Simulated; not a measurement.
# AlGaP2: gaps of superlattices, part 3 of 4

Aim: follow the gap through superlattices (AlGaP2).

LDA, HSE06 and G0W0, plane waves, PAW. Known limits of the many-body steps: not at the basis limit; no spin-orbit coupling; coarse k mesh.

So far. Step 11 (AlGaP2, (GaP)3(AlP)3 along [001]: G0W0): The gap on the mesh goes from 1.31 eV to 2.01 eV, a correction of +0.70 eV, though a band edge has moved to another state. Step 12 (AlGaP2, (GaP)3(AlP)3 along [001]: HSE06): The gap stands +0.82 eV against LDA, and the conduction bottom moves to Γ.

The structure was built from a prototype and need not be the compound's stable phase.

## (13) AlGaP2, (GaP)3(AlP)3 along [001]: LDA+SOC

This step: DFT, LDA with spin-orbit coupling, plane waves, PAW.

input.yaml reads:

```yaml
crystal:
  lattice:
    - [3.8303724008, 0.0, 0.0]
    - [0.0, 3.8303724008, 0.0]
    - [0.0, 0.0, 16.2185947148]
  atoms:
    - { symbol: Ga, position: [0.0, 0.0, 0.042932529] }
    - { symbol: P, position: [0.5, 0.0, 0.1256594997] }
    - { symbol: Ga, position: [0.5, 0.5, 0.2083142228] }
    - { symbol: P, position: [0.0, 0.5, 0.2909689459] }
    - { symbol: Ga, position: [0.0, 0.0, 0.3736959166] }
    - { symbol: P, position: [0.5, 0.0, 0.4567228948] }
    - { symbol: Al, position: [0.5, 0.5, 0.5403833102] }
    - { symbol: P, position: [0.0, 0.5, 0.6243133087] }
    - { symbol: Al, position: [0.0, 0.0, 0.7083142228] }
    - { symbol: P, position: [0.5, 0.0, 0.7923151369] }
    - { symbol: Al, position: [0.5, 0.5, 0.8762451354] }
    - { symbol: P, position: [0.0, 0.5, 0.9599055508] }
kpoints:
  mp_grid: { grid: [6, 6, 2] }
  band_path:
    path:
      - [0.0, 0.0, 0.0]
      - [0.0, 0.5, 0.0]
      - [0.5, 0.5, 0.0]
      - [0.0, 0.0, 0.5]
      - [0.0, 0.5, 0.5]
      - [0.5, 0.5, 0.5]
    npoints: 1
hamiltonian:
  xc: lda
scf:
  occupations: { method: fixed }
  n_extra_bands: 16
magnetization:
  noncollinear: true
  spin_orbit: true
output:
  eigenvalues: true
```

On the command line:

```
dft run input.yaml --threads 3 --pin off --max-ram 92160MiB --backend cuda --events-out ev --progress --plain --runs-dir out --devices 1 --max-vram 13GiB  # rebuilt from the run's record
```

Numbers of over 12 decimals in the logs are rounded to 6 here.

Log:

```text
[...]
GPUs: using 1 of 1 available (devices: 1).
[...]
GPU FFT provider: cuFFT
GPU libraries: cuBLAS 13.8.2, cuFFT 12.4.0, cuSOLVER 12.3.4
Crystal: 12 atoms, lattice volume = 237.955 Å³
Basis set: ecut = 420 eV, 4647 PW (Γ)
Bands: 94, of which v1, the nominal top of the filled ones, is band 78 counted from 1 (77 counted from 0)
[...]
k-point 0: bands = [... 74 lower, 6.1606, 6.1606, 6.1663, 6.1663, 7.4814, 7.4814, 7.8404, 7.8404, ... 12 higher]
  k-point 1: bands = [... 74 lower, 5.9509, 5.9509, 5.9938, 5.9938, 7.4651, 7.4651, 7.7825, 7.7825, ... 12 higher]
  k-point 2: bands = [... 74 lower, 5.6101, 5.6193, 6.0540, 6.0563, 7.9388, 7.9392, 8.5167, 8.5213, ... 12 higher]
  k-point 19: bands = [... 74 lower, 3.4394, 3.4394, 3.4468, 3.4468, 7.8896, 7.8896, 7.8907, 7.8907, ... 12 higher]
[key lines of the parts left out:]
SCF converged after 9 iterations
Magnetization: |M| = 0.0000 μB,  M = (+0.0000, +0.0000, +0.0000) μB
Free energy (F): -17021.628059 eV
Fermi energy:    6.166261 eV
```

It took 12 s on 1 × NVIDIA H100 80GB HBM3 (shared by 6 runs) with 3 threads of AMD EPYC 7R13 (Zen 3), shared host; peak memory 1.1 GiB; 17 s of CPU time.

This step gave:

* gap: 1.299 eV
* valence top at: Γ
* conduction bottom at: Z
* least direct gap: 1.315 eV

The gap stands −0.03 eV against LDA.

## (14) AlGaP2, (GaP)4(AlP)4 along [001]: LDA

This step: DFT, LDA, plane waves, PAW.

input.yaml reads:

```yaml
crystal:
  lattice:
    - [3.8302022335, 0.0, 0.0]
    - [0.0, 3.8302022335, 0.0]
    - [0.0, 0.0, 21.625597171]
  atoms:
    - { symbol: Ga, position: [0.0, 0.0, 0.0326805905] }
    - { symbol: P, position: [0.5, 0.0, 0.0947248466] }
    - { symbol: Ga, position: [0.5, 0.5, 0.1567177748] }
    - { symbol: P, position: [0.0, 0.5, 0.218729934] }
    - { symbol: Ga, position: [0.0, 0.0, 0.2807420932] }
    - { symbol: P, position: [0.5, 0.0, 0.3427350213] }
    - { symbol: Ga, position: [0.5, 0.5, 0.4047792774] }
    - { symbol: P, position: [0.0, 0.5, 0.4670487069] }
    - { symbol: Al, position: [0.0, 0.0, 0.5297937269] }
    - { symbol: P, position: [0.5, 0.0, 0.5927402287] }
    - { symbol: Al, position: [0.5, 0.5, 0.6557328864] }
    - { symbol: P, position: [0.0, 0.5, 0.718729934] }
    - { symbol: Al, position: [0.0, 0.0, 0.7817269815] }
    - { symbol: P, position: [0.5, 0.0, 0.8447196392] }
    - { symbol: Al, position: [0.5, 0.5, 0.907666141] }
    - { symbol: P, position: [0.0, 0.5, 0.9704111611] }
kpoints:
  mp_grid: { grid: [6, 6, 2] }
  band_path:
    path:
      - [[0.0, 0.0, 0.0], [0.0, 0.5, 0.0], [0.5, 0.5, 0.0], [0.0, 0.0, 0.0], [0.0, 0.0, 0.5], [0.0, 0.5, 0.5], [0.5, 0.5, 0.5], [0.0, 0.0, 0.5]]
      - [[0.0, 0.5, 0.0], [0.0, 0.5, 0.5]]
      - [[0.5, 0.5, 0.0], [0.5, 0.5, 0.5]]
    npoints: 10
hamiltonian:
  xc: lda
scf:
  occupations: { method: fermi_dirac, width: 0.02 }
  n_extra_bands: 9
output:
  eigenvalues: true
  write_density: true
  write_potential: true
  elf: true
  volumetric_format: npy
```

Log:

```text
[...]
GPUs: using 1 of 1 available (devices: 1).
[...]
GPU FFT provider: cuFFT
GPU libraries: cuBLAS 13.8.2, cuFFT 12.4.0, cuSOLVER 12.3.4
Crystal: 16 atoms, lattice volume = 317.257 Å³
Basis set: ecut = 420 eV, 6169 PW (Γ)
Bands: 61, of which v1, the nominal top of the filled ones, is band 52 counted from 1 (51 counted from 0)
Symmetry: 8 space group operations
[...]
k-points: 20 of 72
[...]
--- Band table (eV; the first three rows and the last of 20) ---
  k-point 0: bands = [... 48 lower, 5.5349, 6.1494, 6.1675, 6.1675, 7.4291, 7.7214, 7.8221, 8.1147, ... 5 higher]
  k-point 1: bands = [... 48 lower, 5.7984, 5.8757, 6.0999, 6.0999, 7.4234, 7.7316, 7.9328, 7.9993, ... 5 higher]
  k-point 2: bands = [... 48 lower, 5.5540, 5.7320, 5.7990, 6.0782, 7.9254, 8.2850, 8.3180, 8.8871, ... 5 higher]
  k-point 19: bands = [... 48 lower, 3.5057, 3.5057, 3.5162, 3.5485, 7.6235, 7.6953, 8.0044, 8.0385, ... 5 higher]
[key lines of the parts left out:]
SCF converged after 8 iterations
Free energy (F): -22695.185465 eV
Fermi energy:    6.798189 eV
```

Elapsed: 15 s, on 1 × NVIDIA H100 80GB HBM3 (shared by 6 runs) with 3 threads; peak memory 1.1 GiB.

Numbers from this step:

| Property | Result |
| --- | --- |
| gap | 1.256 eV |
| valence top at | Γ |
| conduction bottom at | Z |
| least direct gap | 1.262 eV |

The gap is indirect, with the least direct gap 0.006 eV higher.

The cell holds 16 atoms: 4 Ga, 8 P and 4 Al. Its edges and angles: a = 3.830 Å, b = 3.830 Å, c = 21.626 Å, α = 90.0°, β = 90.0°, γ = 90.0°. It derives from GaP. Regions: GaP, 8 atoms (4 Ga and 4 P); AlP, 8 atoms (4 Al and 4 P). The structure's axis is c.

The structure was relaxed with LDA.

## (15) AlGaP2, (GaP)4(AlP)4 along [001]: G0W0

This step: G0W0 on LDA, plane waves, PAW.

input.yaml, the sections that differ from step 14:

```yaml
kpoints:
  mp_grid: { grid: [4, 4, 2] }
scf:
  occupations: { method: fixed }
gw:
  n_empty_bands: 946
  ecut_chi: 120.0
  qp_bands: [v4, c4]
  qp_kpoints: band_edges
  screening: { model: contour_deformation }
# crystal, hamiltonian: as in step 14
# output: removed
```

Log:

```text
GPUs: using 1 of 1 available (devices: 1).
[...]
GPU FFT provider: cuFFT
GPU libraries: cuBLAS 13.8.2, cuFFT 12.4.0, cuSOLVER 12.3.4
Crystal: 16 atoms, lattice volume = 317.257 Å³
Basis set: ecut = 420 eV, 6169 PW (Γ)
Bands: 68, of which v1, the nominal top of the filled ones, is band 52 counted from 1 (51 counted from 0)
Symmetry: 8 space group operations
[...]
k-points: 12 of 32
[...]
0    56      8.1169    -6.8883    -4.0020   -11.2859  0.7847     8.5141     8.5125  root
[...]
11    53      7.6232    -5.8645    -3.7400    -9.8702  0.7887     7.8896     7.8889  root
    11    54      7.6951    -5.9415    -3.7476    -9.9539  0.7885     7.9605     7.9598  root
    11    55      8.0097    -6.8800    -3.7791   -10.9195  0.7915     8.2707     8.2701  root
    11    56      8.0433    -6.8368    -3.7854   -10.8828  0.7907     8.3045     8.3039  root
[key lines of the parts left out:]
SCF converged after 8 iterations
Free energy (F): -22694.882867 eV
Fermi energy:    6.183647 eV
```

The job ended after 2.4 min (1 × NVIDIA H100 80GB HBM3 (shared by 6 runs) with 3 threads; peak memory 4.2 GiB; 4.1 min of CPU time).

This step gave:

| Quantity | Value |
| --- | --- |
| bands summed | 998 |
| RPA ε∞ on this mesh (eigenvalues) | 9.096, 11.57, 11.57 |
| plane waves in the screening matrix | 963 |
| G0W0 gap on the mesh | 1.939 eV |
| k of the valence top | 0, 0, 0 |
| k of the conduction bottom | 0, 0, 0 |
| starting gap on the mesh | 1.238 eV |
| least direct G0W0 gap on the computed points | 1.939 eV |

The gap on the mesh goes from 1.24 eV to 1.94 eV, a correction of +0.70 eV, though a band edge has moved to another state.

## (16) AlGaP2, (GaP)4(AlP)4 along [001]: HSE06

This step: DFT, HSE06, plane waves, PAW.

Changes to input.yaml since step 15:

```diff
@@ -24,11 +24,21 @@
   mp_grid: { grid: [4, 4, 2] }
+  band_path:
+    path:
+      - [0.0, 0.0, 0.0]
+      - [0.0, 0.5, 0.0]
+      - [0.5, 0.5, 0.0]
+      - [0.0, 0.0, 0.5]
+      - [0.0, 0.5, 0.5]
+      - [0.5, 0.5, 0.5]
+    npoints: 1
 hamiltonian:
-  xc: lda
+  xc: hse06
 scf:
   occupations: { method: fixed }
-gw:
-  n_empty_bands: 946
-  ecut_chi: 120.0
-  qp_bands: [v4, c4]
-  qp_kpoints: band_edges
-  screening: { model: contour_deformation }
+  n_extra_bands: 9
+output:
+  eigenvalues: true
+  write_density: true
+  write_potential: true
+  elf: true
+  volumetric_format: npy
```

Log:

```text
[...]
GPUs: using 1 of 1 available (devices: 1).
[...]
GPU FFT provider: cuFFT
GPU libraries: cuBLAS 13.8.2, cuFFT 12.4.0, cuSOLVER 12.3.4
Crystal: 16 atoms, lattice volume = 317.257 Å³
Basis set: ecut = 420 eV, 6169 PW (Γ)
Bands: 61, of which v1, the nominal top of the filled ones, is band 52 counted from 1 (51 counted from 0)
Symmetry: 8 space group operations
[...]
k-points: 12 of 32
[...]
E sigma→0 (E₀):  -23343.847805 eV
Fermi energy:    5.932325 eV
[...]
--- Band table (eV; the first three rows and the last of 12) ---
  k-point 0: bands = [... 48 lower, 5.2590, 5.9290, 5.9290, 5.9323, 8.0038, 8.3399, 8.4412, 8.7797, ... 5 higher]
  k-point 1: bands = [... 48 lower, 5.5343, 5.6874, 5.8623, 5.8623, 8.0009, 8.3188, 8.5918, 8.6624, ... 5 higher]
  k-point 2: bands = [... 48 lower, 5.2608, 5.2893, 5.3105, 5.6874, 8.8747, 9.2465, 9.2779, 9.4661, ... 5 higher]
  k-point 11: bands = [... 48 lower, 3.0436, 3.0456, 3.0668, 3.0945, 8.1873, 8.2580, 8.5819, 8.6154, ... 5 higher]
[key lines of the parts left out:]
Free energy (F): -23343.847805 eV
```

It took 69 s on 1 × NVIDIA H100 80GB HBM3 (shared by 6 runs) with 3 threads; peak memory 2.1 GiB.

Numbers from this step:

| Item | Value |
| --- | --- |
| gap | 2.069 eV |
| valence top at | Γ |
| conduction bottom at | Z |
| least direct gap | 2.071 eV |

The gap stands +0.81 eV against LDA.

## (17) AlGaP2, (GaP)4(AlP)4 along [001]: LDA+SOC

This step: DFT, LDA with spin-orbit coupling, plane waves, PAW.

Changes to input.yaml since step 16:

```diff
@@ -23,3 +23,3 @@
 kpoints:
-  mp_grid: { grid: [4, 4, 2] }
+  mp_grid: { grid: [6, 6, 2] }
   band_path:
@@ -34,6 +34,9 @@
 hamiltonian:
-  xc: hse06
+  xc: lda
 scf:
-  occupations: { method: fixed }
-  n_extra_bands: 9
+  occupations: { method: fermi_dirac, width: 0.02 }
+  n_extra_bands: 18
+magnetization:
+  noncollinear: true
+  spin_orbit: true
 output:
```

Log:

```text
[...]
GPUs: using 1 of 1 available (devices: 1).
[...]
GPU FFT provider: cuFFT
GPU libraries: cuBLAS 13.8.2, cuFFT 12.4.0, cuSOLVER 12.3.4
Crystal: 16 atoms, lattice volume = 317.257 Å³
Basis set: ecut = 420 eV, 6169 PW (Γ)
Bands: 122, of which v1, the nominal top of the filled ones, is band 104 counted from 1 (103 counted from 0)
[...]
k-point 0: bands = [... 100 lower, 6.1823, 6.1823, 6.1932, 6.1932, 7.4289, 7.4289, 7.7215, 7.7215, ... 14 higher]
  k-point 1: bands = [... 100 lower, 6.0809, 6.0809, 6.1244, 6.1244, 7.4232, 7.4232, 7.7316, 7.7316, ... 14 higher]
  k-point 2: bands = [... 100 lower, 5.7979, 5.8006, 6.0786, 6.0813, 7.9247, 7.9258, 8.2842, 8.2854, ... 14 higher]
  k-point 19: bands = [... 100 lower, 3.5201, 3.5201, 3.5495, 3.5495, 7.6230, 7.6230, 7.6951, 7.6951, ... 14 higher]
[key lines of the parts left out:]
SCF converged after 10 iterations
Magnetization: |M| = 0.0000 μB,  M = (+0.0000, +0.0000, +0.0000) μB
Free energy (F): -22695.510231 eV
Fermi energy:    6.806668 eV
```

The job ended after 14 s (1 × NVIDIA H100 80GB HBM3 (shared by 6 runs) with 3 threads; peak memory 1.6 GiB).

This step gave:

```yaml
gap: 1.230 eV
valence_top_at: Γ
conduction_bottom_at: Z
least_direct_gap: 1.236 eV
```

The gap stands −0.03 eV against LDA.

## (18) AlGaP2, (GaP)6(AlP)6 along [001]: LDA

This step: DFT, LDA, plane waves, PAW.

input.yaml reads:

```yaml
crystal:
  lattice:
    - [3.8299841235, 0.0, 0.0]
    - [0.0, 3.8299841235, 0.0]
    - [0.0, 0.0, 32.4397634026]
  atoms:
    - { symbol: Ga, position: [0.0, 0.0, 0.0224343853] }
    - { symbol: P, position: [0.5, 0.0, 0.0637954948] }
    - { symbol: Ga, position: [0.5, 0.5, 0.1051226215] }
    - { symbol: P, position: [0.0, 0.5, 0.1464623437] }
    - { symbol: Ga, position: [0.0, 0.0, 0.1878039004] }
    - { symbol: P, position: [0.5, 0.0, 0.2291456451] }
    - { symbol: Ga, position: [0.5, 0.5, 0.2704873897] }
    - { symbol: P, position: [0.0, 0.5, 0.3118289465] }
    - { symbol: Ga, position: [0.0, 0.0, 0.3531686687] }
    - { symbol: P, position: [0.5, 0.0, 0.3944957954] }
    - { symbol: Ga, position: [0.5, 0.5, 0.4358569048] }
    - { symbol: P, position: [0.0, 0.5, 0.4773690039] }
    - { symbol: Al, position: [0.0, 0.0, 0.5191990442] }
    - { symbol: P, position: [0.5, 0.0, 0.5611632729] }
    - { symbol: Al, position: [0.5, 0.5, 0.6031584752] }
    - { symbol: P, position: [0.0, 0.5, 0.6451568191] }
    - { symbol: Al, position: [0.0, 0.0, 0.6871513693] }
    - { symbol: P, position: [0.5, 0.0, 0.7291456451] }
    - { symbol: Al, position: [0.5, 0.5, 0.7711399209] }
    - { symbol: P, position: [0.0, 0.5, 0.8131344711] }
    - { symbol: Al, position: [0.0, 0.0, 0.855132815] }
    - { symbol: P, position: [0.5, 0.0, 0.8971280172] }
    - { symbol: Al, position: [0.5, 0.5, 0.9390922459] }
    - { symbol: P, position: [0.0, 0.5, 0.9809222863] }
kpoints:
  mp_grid: { grid: [6, 6, 2] }
  band_path:
    path:
      - [[0.0, 0.0, 0.0], [0.0, 0.5, 0.0], [0.5, 0.5, 0.0], [0.0, 0.0, 0.0], [0.0, 0.0, 0.5], [0.0, 0.5, 0.5], [0.5, 0.5, 0.5], [0.0, 0.0, 0.5]]
      - [[0.0, 0.5, 0.0], [0.0, 0.5, 0.5]]
      - [[0.5, 0.5, 0.0], [0.5, 0.5, 0.5]]
    npoints: 10
hamiltonian:
  xc: lda
scf:
  occupations: { method: fermi_dirac, width: 0.02 }
  n_extra_bands: 12
output:
  eigenvalues: true
  write_density: true
  write_potential: true
  elf: true
  volumetric_format: npy
```

Log:

```text
[...]
GPUs: using 1 of 1 available (devices: 1).
[...]
GPU FFT provider: cuFFT
GPU libraries: cuBLAS 13.8.2, cuFFT 12.4.0, cuSOLVER 12.3.4
Crystal: 24 atoms, lattice volume = 475.852 Å³
Basis set: ecut = 420 eV, 9269 PW (Γ)
Bands: 90, of which v1, the nominal top of the filled ones, is band 78 counted from 1 (77 counted from 0)
Symmetry: 8 space group operations
[...]
k-points: 20 of 72
[...]
--- Band table (eV; the first three rows and the last of 20) ---
  k-point 0: bands = [... 74 lower, 5.8500, 6.1880, 6.2209, 6.2209, 7.3725, 7.5884, 7.7606, 7.9046, ... 8 higher]
  k-point 1: bands = [... 74 lower, 5.9242, 6.1047, 6.2101, 6.2101, 7.3722, 7.6016, 7.7650, 7.7887, ... 8 higher]
  k-point 2: bands = [... 74 lower, 5.8211, 5.8436, 5.8872, 6.1254, 7.9009, 8.0943, 8.1625, 8.5250, ... 8 higher]
  k-point 19: bands = [... 74 lower, 3.5962, 3.5962, 3.6005, 3.6159, 7.4569, 7.4928, 7.8178, 7.8245, ... 8 higher]
[key lines of the parts left out:]
SCF converged after 8 iterations
Free energy (F): -34042.786701 eV
Fermi energy:    6.801345 eV
```

Run time: 18 s. Hardware: 1 × NVIDIA H100 80GB HBM3 (shared by 6 runs) with 3 threads; peak memory 1.3 GiB; 30 s of CPU time.

Numbers from this step:

| Quantity | Value |
| --- | --- |
| gap | 1.151 eV |
| valence top at | Γ |
| conduction bottom at | Z |
| least direct gap | 1.152 eV |

The gap is indirect, with the least direct gap 0.000 eV higher.

The electronic bands at the labelled points (eV, zero at the top of the highest nominally filled band):

```
    point  band 75  band 76  band 77  band 78  band 79  band 80  band 81  band 82
        Γ    -0.37    -0.03     0.00     0.00     1.15     1.37     1.54     1.68
  halfway    -0.68    -0.58    -0.47    -0.24     2.00     2.16     2.21     2.37
        X    -1.07    -1.07    -1.06    -1.05     1.91     1.93     2.47     2.49
  halfway    -1.88    -1.88    -1.87    -1.87     2.27     2.28     2.32     2.34
        M    -2.57    -2.57    -2.57    -2.57     1.20     1.23     1.79     1.84
  halfway    -1.19    -1.18    -1.07    -1.06     2.27     2.81     2.83     3.21
        Γ    -0.37    -0.03     0.00     0.00     1.15     1.37     1.54     1.68
  halfway    -0.33    -0.07    -0.01    -0.01     1.15     1.37     1.54     1.60
        Z    -0.30    -0.12    -0.01    -0.01     1.15     1.38     1.54     1.57
  halfway    -0.65    -0.63    -0.43    -0.24     2.01     2.11     2.31     2.36
        R    -1.09    -1.09    -1.07    -1.07     1.95     1.98     2.33     2.33
  halfway    -1.89    -1.88    -1.87    -1.87     2.28     2.29     2.36     2.36
        A    -2.62    -2.62    -2.62    -2.60     1.24     1.27     1.60     1.60
  halfway    -1.25    -1.25    -1.05    -1.04     2.37     2.47     3.12     3.19
        Z    -0.30    -0.12    -0.01    -0.01     1.15     1.38     1.54     1.57
jump to X    -1.07    -1.07    -1.06    -1.05     1.91     1.93     2.47     2.49
  halfway    -1.10    -1.09    -1.07    -1.07     1.92     1.95     2.39     2.40
        R    -1.09    -1.09    -1.07    -1.07     1.95     1.98     2.33     2.33
jump to M    -2.57    -2.57    -2.57    -2.57     1.20     1.23     1.79     1.84
  halfway    -2.59    -2.59    -2.59    -2.58     1.22     1.25     1.67     1.69
        A    -2.62    -2.62    -2.62    -2.60     1.24     1.27     1.60     1.60
```

The cell holds 24 atoms: 6 Ga, 12 P and 6 Al. Cell: a = 3.830 Å, b = 3.830 Å, c = 32.440 Å, α = 90.0°, β = 90.0°, γ = 90.0°. It derives from GaP. Regions: GaP, 12 atoms (6 Ga and 6 P); AlP, 12 atoms (6 Al and 6 P). The structure's axis is c.

The structure was relaxed with LDA.

## (19) AlGaP2, (GaP)6(AlP)6 along [001]: G0W0

This step: G0W0 on LDA, plane waves, PAW.

Changes to input.yaml since step 18:

```diff
@@ -31,9 +31,3 @@
 kpoints:
-  mp_grid: { grid: [6, 6, 2] }
-  band_path:
-    path:
-      - [[0.0, 0.0, 0.0], [0.0, 0.5, 0.0], [0.5, 0.5, 0.0], [0.0, 0.0, 0.0], [0.0, 0.0, 0.5], [0.0, 0.5, 0.5], [0.5, 0.5, 0.5], [0.0, 0.0, 0.5]]
-      - [[0.0, 0.5, 0.0], [0.0, 0.5, 0.5]]
-      - [[0.5, 0.5, 0.0], [0.5, 0.5, 0.5]]
-    npoints: 10
+  mp_grid: { grid: [4, 4, 1] }
 hamiltonian:
@@ -41,9 +35,8 @@
 scf:
-  occupations: { method: fermi_dirac, width: 0.02 }
-  n_extra_bands: 12
-output:
-  eigenvalues: true
-  write_density: true
-  write_potential: true
-  elf: true
-  volumetric_format: npy
+  occupations: { method: fixed }
+gw:
+  n_empty_bands: 1420
+  ecut_chi: 120.0
+  qp_bands: [v4, c4]
+  qp_kpoints: band_edges
+  screening: { model: contour_deformation }
```

Log:

```text
GPUs: using 1 of 1 available (devices: 1).
[...]
GPU FFT provider: cuFFT
GPU libraries: cuBLAS 13.8.2, cuFFT 12.4.0, cuSOLVER 12.3.4
Crystal: 24 atoms, lattice volume = 475.852 Å³
Basis set: ecut = 420 eV, 9269 PW (Γ)
Bands: 102, of which v1, the nominal top of the filled ones, is band 78 counted from 1 (77 counted from 0)
Symmetry: 8 space group operations
[...]
k-points: 6 of 16
[...]
0    82      7.9066    -6.6660    -3.9601   -10.9739  0.7862     8.2557     8.2544  root
[...]
5    79      7.4185    -5.7950    -3.7069    -9.7670  0.7906     7.6843     7.6837  root
     5    80      7.4490    -5.8536    -3.7081    -9.8256  0.7906     7.7136     7.7129  root
     5    81      8.0122    -6.2413    -3.8253   -10.3346  0.7866     8.2809     8.2802  root
     5    82      8.0643    -6.3658    -3.8316   -10.4648  0.7871     8.3324     8.3316  root
[key lines of the parts left out:]
SCF converged after 8 iterations
Free energy (F): -34042.331720 eV
Fermi energy:    6.239318 eV
```

Run time: 1.9 min. Hardware: 1 × NVIDIA H100 80GB HBM3 (shared by 6 runs) with 3 threads; peak memory 5 GiB; 3 min of CPU time.

This step gave:

| Property | Result |
| --- | --- |
| bands summed | 1498 |
| RPA ε∞ on this mesh (eigenvalues) | 9.133, 11.63, 11.63 |
| plane waves in the screening matrix | 1445 |
| G0W0 gap on the mesh | 1.815 eV |
| k of the valence top | 0, 0, 0 |
| k of the conduction bottom | 0, 0, 0 |
| starting gap on the mesh | 1.130 eV |
| least direct G0W0 gap on the computed points | 1.815 eV |

The gap on the mesh goes from 1.13 eV to 1.81 eV, a correction of +0.69 eV. Between the two edge states, bare exchange in place of the xc potential would open the gap by 5.78 eV, and correlation takes back 5.10 eV. The start differs from the 1.15 eV found before because the density comes from another mesh.

(Continued in part 4 of 4.)

[Paths, hosts, dates, memory and timing lines, banners, echoed tables and standing remarks are left out of the program output.]

[Logs are printed without paths, hosts, clocks, repeated set-up lines and the standing remarks that a program may print on its own settings, such as how far it seeks lower states.]

[Runs of the session that timed out or met a known fault of the program may be left out.]

[Cells called generated may have been cut or substituted from an entry of the Crystallography Open Database or the Materials Project.]

[Hosts, paths, dates, database ids (printed as entryN), source tags and the programs' standing remarks are cut or masked in the printed files.]
